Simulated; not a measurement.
**Structural relaxation of AlP(100) slab, H on both faces (72 atoms)**

How does AlP(100) slab, H on both faces (72 atoms) relax, and what do bonds, charges and levels look like afterwards?

Calculated with an electronic-structure code; Kohn-Sham DFT, PBE, PAW (set soft_1), plane waves.

## 1. Starting point

The cell holds 72 atoms: 18 Al, 18 P and 36 H. Cell: a = 11.589 Å, b = 11.589 Å, c = 15.829 Å, α = 90.0°, β = 90.0°, γ = 90.0°. It derives from AlP (zinc-blende). Zinc-blende AlP (a = 5.463 Å), (100) slab of 4 atomic planes, 3 x 3 surface cells, H on the broken bonds of both faces, 10 Å of vacuum; displaced by a Gaussian of 0.02 Å. Regions: slab, 36 atoms (18 Al and 18 P); hydrogen, 36 atoms (36 H). Vacuum lies along c.

Limits known from the start: Caps of real hydrogen don't mimic the fractional bonds of a polar compound, so surface states and strained caps may belong to the model. Only the Γ point is sampled, in a cell whose shortest periodic width is 12 Å.

## 2. Single point at the start

A single point comes first, to see the forces before anything moves.

File input.yaml:

```yaml
crystal:
  lattice:
    - [11.58877, 0.0, 0.0]
    - [0.0, 11.58877, 0.0]
    - [0.0, 0.0, 15.8293]
  atoms:
    - { symbol: Al, position: [0.26542, 0.16781, 0.45244] }
    - { symbol: P, position: [0.26796, 0.33433, 0.3706] }
    - { symbol: Al, position: [0.10083, 0.33669, 0.62662] }
    - { symbol: P, position: [0.10318, 0.16805, 0.54036] }
    - { symbol: Al, position: [0.26675, 0.5018, 0.45224] }
    - { symbol: P, position: [0.26358, 0.66847, 0.36798] }
    - { symbol: Al, position: [0.10008, 0.66671, 0.62743] }
    - { symbol: P, position: [0.09837, 0.50059, 0.53959] }
    - { symbol: Al, position: [0.26592, 0.83328, 0.45234] }
    - { symbol: P, position: [0.26851, 0.0034, 0.36776] }
    - { symbol: Al, position: [0.10175, 0.00063, 0.62886] }
    - { symbol: P, position: [0.10453, 0.83765, 0.54062] }
    - { symbol: Al, position: [0.60035, 0.16857, 0.45365] }
    - { symbol: P, position: [0.59712, 0.33364, 0.36635] }
    - { symbol: Al, position: [0.43488, 0.33348, 0.62422] }
    - { symbol: P, position: [0.43495, 0.16929, 0.54145] }
    - { symbol: Al, position: [0.60081, 0.49892, 0.45362] }
    - { symbol: P, position: [0.59997, 0.66512, 0.36541] }
    - { symbol: Al, position: [0.43506, 0.66554, 0.6276] }
    - { symbol: P, position: [0.43524, 0.50246, 0.54004] }
    - { symbol: Al, position: [0.60012, 0.8337, 0.45403] }
    - { symbol: P, position: [0.60034, 0.00125, 0.36924] }
    - { symbol: Al, position: [0.43437, 0.00022, 0.6286] }
    - { symbol: P, position: [0.43044, 0.8361, 0.5386] }
    - { symbol: Al, position: [0.93402, 0.16842, 0.45267] }
    - { symbol: P, position: [0.9362, 0.33256, 0.36803] }
    - { symbol: Al, position: [0.76697, 0.33537, 0.626] }
    - { symbol: P, position: [0.76689, 0.16357, 0.54117] }
    - { symbol: Al, position: [0.93175, 0.50005, 0.45328] }
    - { symbol: P, position: [0.93004, 0.66915, 0.36752] }
    - { symbol: Al, position: [0.76665, 0.66405, 0.626] }
    - { symbol: P, position: [0.76558, 0.49995, 0.53931] }
    - { symbol: Al, position: [0.93172, 0.83585, 0.45345] }
    - { symbol: P, position: [0.92751, 0.99534, 0.36834] }
    - { symbol: Al, position: [0.76744, 0.00215, 0.62653] }
    - { symbol: P, position: [0.76502, 0.83342, 0.53928] }
    - { symbol: H, position: [0.36649, 0.33244, 0.31772] }
    - { symbol: H, position: [0.16743, 0.333, 0.31645] }
    - { symbol: H, position: [0.98907, 0.33241, 0.68597] }
    - { symbol: H, position: [0.21406, 0.33551, 0.68293] }
    - { symbol: H, position: [0.16768, 0.6681, 0.31542] }
    - { symbol: H, position: [0.36448, 0.66266, 0.31681] }
    - { symbol: H, position: [0.98933, 0.66682, 0.68359] }
    - { symbol: H, position: [0.21146, 0.66259, 0.68262] }
    - { symbol: H, position: [0.16596, 0.99842, 0.31684] }
    - { symbol: H, position: [0.36603, 0.00153, 0.31708] }
    - { symbol: H, position: [0.2149, 0.99821, 0.68477] }
    - { symbol: H, position: [0.98684, 0.00195, 0.68476] }
    - { symbol: H, position: [0.50211, 0.33366, 0.3172] }
    - { symbol: H, position: [0.70211, 0.33387, 0.317] }
    - { symbol: H, position: [0.32115, 0.33043, 0.68394] }
    - { symbol: H, position: [0.54672, 0.33321, 0.68415] }
    - { symbol: H, position: [0.69824, 0.66763, 0.31693] }
    - { symbol: H, position: [0.49962, 0.66774, 0.31866] }
    - { symbol: H, position: [0.54366, 0.66604, 0.68225] }
    - { symbol: H, position: [0.32015, 0.66514, 0.68416] }
    - { symbol: H, position: [0.50142, 0.00247, 0.31502] }
    - { symbol: H, position: [0.69923, 0.99878, 0.31557] }
    - { symbol: H, position: [0.545, 0.99946, 0.68363] }
    - { symbol: H, position: [0.32016, 0.99882, 0.68515] }
    - { symbol: H, position: [0.83121, 0.33737, 0.31709] }
    - { symbol: H, position: [0.03391, 0.33479, 0.31771] }
    - { symbol: H, position: [0.65657, 0.33253, 0.68305] }
    - { symbol: H, position: [0.88014, 0.33149, 0.68165] }
    - { symbol: H, position: [0.83387, 0.66688, 0.31838] }
    - { symbol: H, position: [0.03146, 0.66758, 0.31364] }
    - { symbol: H, position: [0.65813, 0.6651, 0.68403] }
    - { symbol: H, position: [0.87714, 0.66457, 0.684] }
    - { symbol: H, position: [0.03345, 0.0002, 0.3134] }
    - { symbol: H, position: [0.83339, 0.00029, 0.31516] }
    - { symbol: H, position: [0.87986, 0.99874, 0.68447] }
    - { symbol: H, position: [0.65606, 0.00057, 0.68447] }
kpoints:
  mp_grid: { grid: [1, 1, 1] }
hamiltonian:
  xc: pbe
  pseudopotentials: { kind: paw, paw: { folder: soft_1 } }
scf:
  occupations: { method: gaussian, width: 0.05 }
output:
  forces: true
```

Launch:

```bash
$ dft run input.yaml --threads 4 --pin off --max-ram 8192MiB --backend cpu --events-out ev --progress --plain --runs-dir out
```

Numbers of over 12 decimals in the logs are rounded to 6 here.

Log:

```text
Engine: dft, aarch64-unknown-linux-gnu
Pseudopotentials: kind: paw
Pseudopotential: Al, paw, valence charge 3, recommended cutoff 420 eV (normal), soft_1/Al.paw
Pseudopotential: P, paw, valence charge 5, recommended cutoff 420 eV (normal), soft_1/P.paw
Pseudopotential: H, paw, valence charge 1, recommended cutoff 420 eV (normal), soft_1/H.paw
[... 5 lines on functional and potentials left out ...]
Crystal: 72 atoms, lattice volume = 2125.869 Å³
Basis set: ecut = 420 eV, 41605 PW (Γ), exchange–correlation on 160×160×216 points (8 copies of the dense FFT grid, shifted against one another)
Bands: 162, of which v1, the nominal top of the filled ones, is band 90 counted from 1 (89 counted from 0)
Symmetry: 1 space group operations
Space group: P1 (ITA 1), of the structure as read, at distance tolerance 1.3e-4 Å
k-points: 1
[... 7 lines on functional and potentials left out ...]
Initial density: superposition of atomic densities (neutral atoms: chi_scale 0, normalization atom)
Initial wavefunctions: pseudopotential atomic-orbital guess
Functional: x = pbe(κ = 0.804, μ = 0.219515), c = pbe(β = 0.066725)
SCF iter   1: F=—  HF=-23865.223566 eV  |F-HF|=—  |Δ(HF+E_count)|=         —  Δρ=5.00e-2  dr2=8.14e1  ethr=3.10e-3  ⟨swp⟩=9.0  Hψ=1017  notcnv=0  defer=29
preconditioner: auto → Resta (q_TF=auto, 1.808 Å⁻¹)  ε∞=2.2  [insulator: Δε(μ)=2.077 eV  Ē_g=10.001 eV  σ=0.050 eV  W_gap=1.00  n_scr=220 (ndim 8)  ℏωp=10.8 eV  f_vac=0.427  D(μ)=0.00/eV (n_scr^D=0)  ε∞_Penn≈2.2  vacuum switching on, ρ_ref=7.3e-3 e/Å³]
SCF iter   2: F=—  HF=-23850.027617 eV  |F-HF|=—  |Δ(HF+E_count)|=    1.52e1  Δρ=2.24e-2  dr2=7.13e1  ethr=3.10e-3  ⟨swp⟩=4.0  Hψ=295  notcnv=0  defer=62
preconditioner: auto → LDOS  [insulator: Δε(μ)=0.074 eV  Ē_g=8.684 eV  σ=0.050 eV  W_gap=0.71  n_scr=220 (ndim 8)  ℏωp=10.3 eV  f_vac=0.445  D(μ)=31.03/eV (n_scr^D=144)  ε∞_Penn≈2.4  β→1.0]
SCF iter   3: F=—  HF=-23845.329747 eV  |F-HF|=—  |Δ(HF+E_count)|=    4.70e0  Δρ=1.39e-2  dr2=1.71e1  ethr=3.10e-3  ⟨swp⟩=4.0  Hψ=312  notcnv=0  defer=60
SCF iter   4: F=—  HF=-23844.334627 eV  |F-HF|=—  |Δ(HF+E_count)|=   9.95e-1  Δρ=8.37e-3  dr2=7.15e0  ethr=3.10e-3  ⟨swp⟩=5.0  Hψ=268  notcnv=0  defer=6
automatic band count: iteration 4 solves 104 bands in place of 162: the levels show a gap, and the empty bands left out lie too high to hold charge; the band table lists the bands solved (type scf.n_extra_bands for more)
SCF iter   5: F=—  HF=-23843.166639 eV  |F-HF|=—  |Δ(HF+E_count)|=    1.17e0  Δρ=4.21e-3  dr2=1.36e0  ethr=3.10e-3  ⟨swp⟩=5.0  Hψ=189  notcnv=0  defer=1
SCF iter   6: F=—  HF=-23843.142270 eV  |F-HF|=—  |Δ(HF+E_count)|=   2.44e-2  Δρ=6.37e-3  dr2=3.56e0  ethr=7.53e-4  ⟨swp⟩=4.0  Hψ=277  notcnv=0  defer=59  recentre
automatic band count: iteration 6 solves 162 bands in place of 104: the levels no longer show a gap clear of their residuals, so the SCF keeps every band
SCF iter   7: F=—  HF=-23843.091575 eV  |F-HF|=—  |Δ(HF+E_count)|=   5.07e-2  Δρ=2.32e-3  dr2=4.43e-1  ethr=7.53e-4  ⟨swp⟩=1.0  Hψ=187  notcnv=0  defer=59
SCF iter   8: F=—  HF=-23843.076149 eV  |F-HF|=—  |Δ(HF+E_count)|=   1.54e-2  Δρ=2.41e-3  dr2=5.09e-1  ethr=2.46e-4  ⟨swp⟩=2.0  Hψ=115  notcnv=0  defer=59
SCF iter   9: F=—  HF=-23843.069428 eV  |F-HF|=—  |Δ(HF+E_count)|=   6.72e-3  Δρ=1.88e-3  dr2=3.15e-1  ethr=2.46e-4  ⟨swp⟩=1.0  Hψ=103  notcnv=0  defer=59
SCF iter  10: F=—  HF=-23843.060145 eV  |F-HF|=—  |Δ(HF+E_count)|=   9.28e-3  Δρ=4.72e-4  dr2=2.05e-2  ethr=1.75e-4  ⟨swp⟩=1.0  Hψ=103  notcnv=0  defer=59
[...]
SCF iter  16: F=—  HF=-23843.057875 eV  |F-HF|=—  |Δ(HF+E_count)|=   1.01e-4  Δρ=3.17e-5  dr2=4.71e-5  ethr=5.53e-8  ⟨swp⟩=1.0  Hψ=162  notcnv=0  defer=59
SCF iter  17: F=—  HF=-23843.057871 eV  |F-HF|=—  |Δ(HF+E_count)|=   4.12e-6  Δρ=2.75e-5  dr2=2.89e-5  ethr=2.62e-8  ⟨swp⟩=1.0  Hψ=103  notcnv=0  defer=59
SCF iter  18: F=—  HF=-23843.057874 eV  |F-HF|=—  |Δ(HF+E_count)|=   2.78e-6  Δρ=2.15e-5  dr2=1.61e-5  ethr=1.60e-8  ⟨swp⟩=2.0  Hψ=105  notcnv=0  defer=59
SCF iter  19: F=—  HF=-23843.057877 eV  |F-HF|=—  |Δ(HF+E_count)|=   3.60e-6  Δρ=1.49e-5  dr2=7.28e-6  ethr=8.92e-9  ⟨swp⟩=3.0  Hψ=176  notcnv=0  defer=59
SCF iter  20: F=—  HF=-23843.057881 eV  |F-HF|=—  |Δ(HF+E_count)|=   4.19e-6  Δρ=5.62e-6  dr2=1.65e-6  ethr=4.04e-9  ⟨swp⟩=2.0  Hψ=169  notcnv=0  defer=59
SCF iter  21: F=—  HF=-23843.057882 eV  |F-HF|=—  |Δ(HF+E_count)|=   3.17e-7  Δρ=3.62e-6  dr2=4.35e-7  ethr=9.19e-10  ⟨swp⟩=2.0  Hψ=136  notcnv=0  defer=59
SCF iter  22: F=—  HF=-23843.057882 eV  |F-HF|=—  |Δ(HF+E_count)|=   1.97e-7  Δρ=3.08e-6  dr2=2.63e-7  ethr=2.42e-10  ⟨swp⟩=2.0  Hψ=113  notcnv=0  defer=59
SCF iter  23: F=—  HF=-23843.057882 eV  |F-HF|=—  |Δ(HF+E_count)|=   1.40e-7  Δρ=2.64e-6  dr2=1.91e-7  ethr=1.46e-10  ⟨swp⟩=1.0  Hψ=103  notcnv=0  defer=59
SCF iter  24: F=—  HF=-23843.057882 eV  |F-HF|=—  |Δ(HF+E_count)|=   1.21e-7  Δρ=2.01e-6  dr2=1.28e-7  ethr=1.06e-10  ⟨swp⟩=2.0  Hψ=114  notcnv=0  defer=59
SCF iter  25: F=-23843.057882 eV  HF=-23843.057882 eV  |F-HF|=1.72e-8  |Δ(HF+E_count)|=   3.21e-8  Δρ=1.12e-6  dr2=4.96e-8  ethr=5.56e-11  ⟨swp⟩=5.0  Hψ=429  notcnv=0
SCF 1 converged in 25 iterations: F = -23843.057882 eV  dr2 = 4.96e-8
  greatest PAW one-centre occupation: 0.773 electrons in one spin orbital (limit 2), on the P atom at site 15 (counted from 0), in its partial waves of l = 0
SCF converged after 25 iterations
Free energy (F): -23843.057882 eV
Harris-Foulkes:  -23843.057882 eV  (|F-HF|=1.72e-8)
Internal energy: -23842.992999 eV  (E = F + TS)
E sigma→0 (E₀):  -23843.025441 eV
Entropy (-TS):   -0.064883 eV (-0.901 meV/atom)
Fermi energy:    0.734852 eV
--- Per-component energies (eV) ---
  E_band       = -1068.672185
  E_kinetic    = 2166.333839
  E_local      = -21241.371607  (includes V_loc(G=0)·N_el)
  E_nonlocal   = 797.543828
  E_hartree    = 9741.269820
  E_xc         = -2316.153369
  E_vxc        = -2040.550689  (∫ρ·V_xc dr)
  E_paw        = -18524.367387  (= ΣΔE_a)
  E_vpaw       = -233.128111  (= ΣTr[D̂ρ^β])
  E_aug_tail   = -0.035103  (compensation charges beyond the density's cutoff)
  E_ewald      = 5533.786980
  E_smearing   = -0.064883  (= −TS)
  E_closure    = 0.000000  (closes the sum)
  Σ components = -23843.057882   (vs F -23843.057882, Δ=0.00e0)
--- Forces (eV/Å), atoms counted from 1 ---
  atom   1  Al     0.40719756    -0.07401095     1.02647494
  atom   2  P     -0.40446141     0.02868384    -0.12482196
  atom   3  Al    -0.20942163    -0.19410463     0.14159735
  atom   4  P     -0.39500784    -0.05075369    -0.77934262
  atom   5  Al    -0.04644163     0.08744268     1.03938166
  atom   6  P      0.70006111    -0.19117827     0.68238150
  atom   7  Al    -0.04558367     0.18955878    -0.29516821
  atom   8  P      0.10507551     0.18104622    -1.02723037
  atom   9  Al     0.15792885     0.46279942     0.58789147
  atom  10  P     -0.78237075    -0.41644220     0.81119963
  atom  11  Al    -0.16499751     0.21147339     0.01615437
  atom  12  P     -0.67090277    -0.42267007    -0.96231678
  atom  13  Al     0.01546890     0.02282923     0.72376901
  atom  14  P      1.69857298     0.02041791     1.48807674
[...]
atom  71  H     -0.37084702    -0.01163501     0.06427167
  atom  72  H      0.32216908     0.02251384     0.13847252
  max |Σ_I F_I| component: 3.35e-5 eV/Å
```

It took 12 s on 4 threads of Arm Neoverse V2, shared host; peak memory 1.5 GiB; 45 s of CPU time.

Numbers from this run:

| Quantity | Value |
| --- | --- |
| free energy | -23843.0579 eV |
| free energy per atom | -331.1536 eV/atom |
| SCF cycles | 25 |
| r.m.s. force component | 0.5191 eV/Å |
| longest force | 2.258 eV/Å |
| Fermi energy | 0.7349 eV |

The r.m.s. force component of 0.52 eV/Å sets the starting point.

Length of the force by element:

| element | coordination | atoms | mean length of the force (eV/Å) | spread | least | most |
| --- | --- | --- | --- | --- | --- | --- |
| Al | all | 18 | 0.653 | 0.288 | 0.269 | 1.23 |
| H | all | 36 | 0.583 | 0.328 | 0.241 | 1.67 |
| P | all | 18 | 1.23 | 0.567 | 0.159 | 2.26 |

[end of part 1 of 3]

[Logs are printed without paths, hosts, clocks, repeated set-up lines and the standing remarks that a program may print on its own settings, such as how far it seeks lower states.]

[Hosts, paths, dates, database ids (printed as entryN), source tags and the programs' standing remarks are cut or masked in the printed files.]
